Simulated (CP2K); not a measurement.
# Near-edge X-ray absorption of succinimide by TDDFT

Where do the core excitations of succinimide lie (O K edge), and which settings decide that?

Main program and level: CP2K 2026.2; linear-response TDDFT with core-valence separation, all-electron GAPW.

This is a report of a sequence of runs, with most program output left out.

### 1. The structure

Bond lengths: O1–C2 1.219 Å, C2–C3 1.500 Å, C3–C4 1.522 Å, C4–C5 1.500 Å, C5–O6 1.219 Å, C2–N7 1.354 Å, C5–N7 1.354 Å, C3–H8 1.094 Å, C3–H9 1.094 Å, C4–H10 1.094 Å, C4–H11 1.094 Å, N7–H12 1.007 Å. Angles: O1–C2–C3 125.6°, O1–C2–N7 125.4°, C3–C2–N7 109.0°, C2–C3–C4 104.3°, C2–C3–H8 109.9°, C2–C3–H9 109.9°, C4–C3–H8 111.4°, C4–C3–H9 111.4°, H8–C3–H9 109.7°, C3–C4–C5 104.3°, C3–C4–H10 111.4°, C3–C4–H11 111.4°, C5–C4–H10 109.9°, C5–C4–H11 109.9°.

### 2. Relaxing the start structure

The start structure is a rough guess, built from the bonding pattern.

Contents of run.inp:

```
&GLOBAL
  PROJECT mol
  RUN_TYPE GEO_OPT
  PRINT_LEVEL LOW
  PREFERRED_DIAG_LIBRARY SCALAPACK
&END GLOBAL
&MOTION
  &GEO_OPT
    OPTIMIZER BFGS
    MAX_ITER 60
    MAX_FORCE 6.0E-4
    MAX_DR 6.0E-3
    RMS_DR 3.0E-3
  &END GEO_OPT
&END MOTION
&FORCE_EVAL
  &DFT
    BASIS_SET_FILE_NAME BASIS_MOLOPT_UZH
    POTENTIAL_FILE_NAME POTENTIAL_UZH
    CHARGE 0
    &MGRID
      CUTOFF 320
      REL_CUTOFF 40
    &END MGRID
    &SCF
      EPS_SCF 1.0E-6
      MAX_SCF 60
    &END SCF
    &XC
      &XC_FUNCTIONAL PBE
      &END XC_FUNCTIONAL
    &END XC
  &END DFT
  &SUBSYS
    &CELL
      ABC 12 12 12
      PERIODIC XYZ
    &END CELL
    &TOPOLOGY
      &CENTER_COORDINATES
      &END CENTER_COORDINATES
    &END TOPOLOGY
    &COORD
      O     2.365200    0.408700    0.696100
      C     1.195900    0.281700    0.374200
      C     0.567400   -0.974700   -0.150900
      C    -0.886800   -0.595600   -0.392000
      C    -0.966700    0.845500    0.015500
      O    -1.969200    1.538700   -0.022800
      N     0.255100    1.254200    0.433600
      H     0.653700   -1.773300    0.591400
      H     1.059800   -1.278400   -1.079100
      H    -1.562900   -1.195400    0.223800
      H    -1.156800   -0.700500   -1.446700
      H     0.445200    2.189200    0.756900
    &END COORD
    &KIND O
      BASIS_SET TZV2P-MOLOPT-PBE-GTH-q6
      POTENTIAL GTH-PBE-q6
    &END KIND
    &KIND C
      BASIS_SET TZV2P-MOLOPT-PBE-GTH-q4
      POTENTIAL GTH-PBE-q4
    &END KIND
    &KIND N
      BASIS_SET TZV2P-MOLOPT-PBE-GTH-q5
      POTENTIAL GTH-PBE-q5
    &END KIND
    &KIND H
      BASIS_SET TZV2P-MOLOPT-PBE-GTH-q1
      POTENTIAL GTH-PBE-q1
    &END KIND
  &END SUBSYS
&END FORCE_EVAL
```

Started as:

```
$ OMP_NUM_THREADS=4 cp2k.psmp -i run.inp -o run.out
```

Elapsed: 2 min, on 4 threads of Arm Neoverse V2, shared host; peak memory 1.1 GiB; 5.1 min of CPU time.

The optimisation converged. Bond lengths (Å): O1–C2 1.219, C2–C3 1.527, C2–N7 1.394, C3–C4 1.537, C4–C5 1.528, C5–O6 1.219, C5–N7 1.393, C–H 1.097, N–H 1.018.

### 3. O K edge, PBEh(45%), aug-cc-pVDZ

One atom of each bonding pattern is excited: O1 (bonded to C), counted 2 times.

Contents of run.inp:

```
&GLOBAL
  PROJECT mol
  RUN_TYPE ENERGY
  PRINT_LEVEL LOW
  PREFERRED_DIAG_LIBRARY SCALAPACK
&END GLOBAL
&FORCE_EVAL
  &DFT
    BASIS_SET_FILE_NAME EMSL_BASIS_SETS
    POTENTIAL_FILE_NAME POTENTIAL
    AUTO_BASIS RI_XAS MEDIUM
    CHARGE 0
    &MGRID
      CUTOFF 300
      REL_CUTOFF 50
      NGRIDS 5
    &END MGRID
    &QS
      METHOD GAPW
    &END QS
    &POISSON
      PERIODIC NONE
      PSOLVER WAVELET
    &END POISSON
    &SCF
      SCF_GUESS ATOMIC
      EPS_SCF 1.0E-07
      MAX_SCF 60
    &END SCF
    &XC
      &XC_FUNCTIONAL
        &HYB_GGA_XC_PBEH
          _BETA 0.45
        &END HYB_GGA_XC_PBEH
      &END XC_FUNCTIONAL
      &HF
        FRACTION 0.45
        &MEMORY
          MAX_MEMORY 6000
        &END MEMORY
      &END HF
    &END XC
    &XAS_TDP
      &DONOR_STATES
        DEFINE_EXCITED BY_INDEX
        ATOM_LIST 1
        STATE_TYPES 1s
        N_SEARCH 7
        LOCALIZE
      &END DONOR_STATES
      TAMM_DANCOFF T
      N_EXCITED 30
      GRID O 150 200
      &KERNEL
        RI_REGION 3
        &XC_FUNCTIONAL
          &HYB_GGA_XC_PBEH
            _BETA 0.45
          &END HYB_GGA_XC_PBEH
        &END XC_FUNCTIONAL
        &EXACT_EXCHANGE
          FRACTION 0.45
        &END EXACT_EXCHANGE
      &END KERNEL
    &END XAS_TDP
    &LOCALIZE
    &END LOCALIZE
  &END DFT
  &SUBSYS
    &CELL
      ABC 13 13 13
      PERIODIC NONE
    &END CELL
    &TOPOLOGY
      &CENTER_COORDINATES
      &END CENTER_COORDINATES
    &END TOPOLOGY
    &COORD
      O     2.404292    0.432335    0.695895
      C     1.240514    0.267486    0.373675
      C     0.565274   -0.997276   -0.150823
      C    -0.902342   -0.609526   -0.390511
      C    -1.004743    0.862573    0.006108
      O    -1.979351    1.593951   -0.020965
      N     0.262474    1.259054    0.428292
      H     0.694950   -1.792940    0.593934
      H     1.090014   -1.324375   -1.057674
      H    -1.613985   -1.183957    0.215856
      H    -1.220323   -0.713757   -1.435758
      H     0.463225    2.206434    0.741970
    &END COORD
    &KIND O
      BASIS_SET aug-cc-pVDZ
      POTENTIAL ALL
    &END KIND
    &KIND C
      BASIS_SET aug-cc-pVDZ
      POTENTIAL ALL
    &END KIND
    &KIND N
      BASIS_SET aug-cc-pVDZ
      POTENTIAL ALL
    &END KIND
    &KIND H
      BASIS_SET aug-cc-pVDZ
      POTENTIAL ALL
    &END KIND
  &END SUBSYS
&END FORCE_EVAL
```

Run time: 45 s. Hardware: 4 threads; peak memory 2.3 GiB.

206 basis functions. The leading line of an atom is its first one with 35 % of the strongest within 2.5 eV of its lowest line over the strength cut. The first lines with a strength over 0.0015, states within 0.01 eV together:

```
                     atom  energy (eV)  states  strength, one atom
O1 (bonded to C), 2 alike       527.29       1              0.0388
                                531.98       1              0.0022
                                533.48       1              0.0018
                                534.08       1              0.0057
                                534.47       1              0.0018
                                534.63       1              0.0031
                                535.81       1              0.0016
```

On this uncorrected scale the thresholds (GW2X ionisation energy less its shift, from the run below) lie at O1 533.1 eV; lines above them are discretised continuum.

Broadened with Gaussians of full width 0.5 eV, alike atoms added (oscillator strength per eV; rows of zeros left out):

```csv
E (eV),sum
526.75,0.006
527.00,0.056
527.25,0.142
527.50,0.092
527.75,0.015
528.00,0.001
531.25,0.001
531.50,0.001
531.75,0.005
532.00,0.012
532.25,0.011
532.50,0.006
532.75,0.003
533.00,0.005
533.25,0.009
533.50,0.010
533.75,0.010
534.00,0.022
534.25,0.023
534.50,0.022
534.75,0.020
535.00,0.012
535.25,0.005
535.50,0.012
535.75,0.037
536.00,0.042
536.25,0.035
536.50,0.047
536.75,0.059
537.00,0.041
537.25,0.018
```

### 4. GW2X correction, O K edge

Changed: GW2X switched on. The orbitals of the earlier run with this functional and basis are copied in, so most of the SCF is skipped.

run.inp: that of step 3 with these lines changed.

```diff
@@ -25,3 +25,3 @@
     &SCF
-      SCF_GUESS ATOMIC
+      SCF_GUESS RESTART
       EPS_SCF 1.0E-07
@@ -64,2 +64,4 @@
       &END KERNEL
+      &GW2X
+      &END GW2X
     &END XAS_TDP
```

The job ended after 16 s (4 threads; peak memory 2.4 GiB).

The closing ENERGY line (-358.632 Ha) differs from the SCF total energy (-360.343 Ha); it is printed after the GW2X step and isn't used here.

Against PBEh(45%) in aug-cc-pVDZ, the leading line moves by +4.83 eV, to 532.12 eV.

```csv
atom,GW2X shift (eV),core ionisation energy (eV),leading line (eV),term value (eV)
O1,4.83,537.88,532.12,5.76
```

### 5. Another functional, O K edge

Changed: functional from PBEh(45%) to PBE0.

run.inp: that of step 3 with these lines changed.

```diff
@@ -32,3 +32,2 @@
         &HYB_GGA_XC_PBEH
-          _BETA 0.45
         &END HYB_GGA_XC_PBEH
@@ -36,3 +35,3 @@
       &HF
-        FRACTION 0.45
+        FRACTION 0.25
         &MEMORY
@@ -57,3 +56,2 @@
           &HYB_GGA_XC_PBEH
-            _BETA 0.45
           &END HYB_GGA_XC_PBEH
@@ -61,3 +59,3 @@
         &EXACT_EXCHANGE
-          FRACTION 0.45
+          FRACTION 0.25
         &END EXACT_EXCHANGE
```

Elapsed: 45 s, on 4 threads; peak memory 2.3 GiB; 2.2 min of CPU time.

Against PBEh(45%) in aug-cc-pVDZ, the leading line moves by -7.85 eV, to 519.44 eV; the strength of O1's goes from 0.0388 to 0.0313. The next line of O1 over the strength cut lies 3.44 eV higher, against 4.69.

### 6. GW2X on another functional, O K edge

Changed: functional from PBEh(45%) to PBE0 and GW2X switched on. The orbitals of the earlier run with this functional and basis are copied in, so most of the SCF is skipped.

run.inp: that of step 3 with these lines changed.

```diff
@@ -25,3 +25,3 @@
     &SCF
-      SCF_GUESS ATOMIC
+      SCF_GUESS RESTART
       EPS_SCF 1.0E-07
@@ -32,3 +32,2 @@
         &HYB_GGA_XC_PBEH
-          _BETA 0.45
         &END HYB_GGA_XC_PBEH
@@ -36,3 +35,3 @@
       &HF
-        FRACTION 0.45
+        FRACTION 0.25
         &MEMORY
@@ -57,3 +56,2 @@
           &HYB_GGA_XC_PBEH
-            _BETA 0.45
           &END HYB_GGA_XC_PBEH
@@ -61,5 +59,7 @@
         &EXACT_EXCHANGE
-          FRACTION 0.45
+          FRACTION 0.25
         &END EXACT_EXCHANGE
       &END KERNEL
+      &GW2X
+      &END GW2X
     &END XAS_TDP
```

The job ended after 16 s (4 threads; peak memory 2.4 GiB; 47 s of CPU time).

The closing ENERGY line (-358.614 Ha) differs from the SCF total energy (-360.327 Ha); it is printed after the GW2X step and isn't used here.

Against PBEh(45%) in aug-cc-pVDZ, the leading line moves by +6.73 eV, to 534.02 eV. The next line of O1 over the strength cut lies 3.44 eV higher, against 4.69.

```csv
atom,GW2X shift (eV),core ionisation energy (eV),leading line (eV),term value (eV)
O1,14.57,537.75,534.02,3.73
```

### 7. Another basis, O K edge

Changed: basis from aug-cc-pVDZ to 6-311G**.

run.inp: that of step 3 with these lines changed.

```diff
@@ -92,3 +92,3 @@
     &KIND O
-      BASIS_SET aug-cc-pVDZ
+      BASIS_SET 6-311G**
       POTENTIAL ALL
@@ -96,3 +96,3 @@
     &KIND C
-      BASIS_SET aug-cc-pVDZ
+      BASIS_SET 6-311G**
       POTENTIAL ALL
@@ -100,3 +100,3 @@
     &KIND N
-      BASIS_SET aug-cc-pVDZ
+      BASIS_SET 6-311G**
       POTENTIAL ALL
@@ -104,3 +104,3 @@
     &KIND H
-      BASIS_SET aug-cc-pVDZ
+      BASIS_SET 6-311G**
       POTENTIAL ALL
```

It took 30 s on 4 threads; peak memory 1.6 GiB.

Against PBEh(45%) in aug-cc-pVDZ, the leading line moves by -0.65 eV, to 526.64 eV; the strength of O1's goes from 0.0388 to 0.0410. The next line of O1 over the strength cut lies 6.13 eV higher, against 4.69.

```
                     atom  energy (eV)  states  strength, one atom
O1 (bonded to C), 2 alike       526.64       1              0.0410
                                532.77       1              0.0017
                                533.31       1              0.0065
                                533.45       1              0.0015
```

### 8. A changed run, O K edge

In this try the input is made faulty on purpose, to show what that does.

run.inp: that of step 3 with these lines changed.

```diff
@@ -13,3 +13,3 @@
     &MGRID
-      CUTOFF 300
+      CUTOFF 60
       REL_CUTOFF 50
```

Run time: 27 s. Hardware: 4 threads; peak memory 1.6 GiB; 90 s of CPU time.

The input has a fault: the plane-wave cutoff is far too low. Against PBEh(45%) in aug-cc-pVDZ, the leading line moves by +13.14 eV, to 540.43 eV. The next line of O1 over the strength cut lies 5.37 eV higher, against 4.69.

| atom | energy (eV) | states | strength, one atom |
| --- | --- | --- | --- |
| O1 (bonded to C), 2 alike | 540.43 | 1 | 0.0387 |
|  | 545.80 | 1 | 0.0022 |
|  | 547.32 | 2 | 0.0022 |
|  | 547.88 | 1 | 0.0070 |

### 9. The O K edge level by level

```
           level  exact exchange (%)  O1 (eV)
            PBE0                  25   519.44
       PBEh(45%)                  45   527.29
     PBE0 + GW2X                  25   534.02
PBEh(45%) + GW2X                  45   532.12
```

Leading lines.

### 10. Results

```
O 1s ionisation energy, PBEh(45%) + GW2X  : O1 537.88 eV
O K edge, leading lines, PBEh(45%) + GW2X : O1 532.12 eV
```

What this shows: With GW2X the ionisation energy of O1 follows the functional less (537.75 and 537.88 eV) than the term value does (3.73 and 5.76 eV). At the O K edge the leading line of O1 moves from 519.4 eV (PBE0) to 527.3 eV (PBEh(45%)); with GW2X it lies at 534.0 eV (PBE0) and 532.1 eV (PBEh(45%)). Lines are vertical, at one geometry, with no vibrational structure. GW2X ionisation energies and lines can be off by 1 to 2 eV either way, and a good line position may hide errors that cancel. These values hold no scalar relativity, about 0.4 eV for O 1s. Rydberg lines, and the discretised continuum above threshold, depend on the basis and the box.

[Logs are printed without paths, hosts, clocks, repeated set-up lines and the standing remarks that a program may print on its own settings, such as how far it seeks lower states.]

[Hosts, paths, dates, database ids (printed as entryN), source tags and the programs' standing remarks are cut or masked in the printed files.]
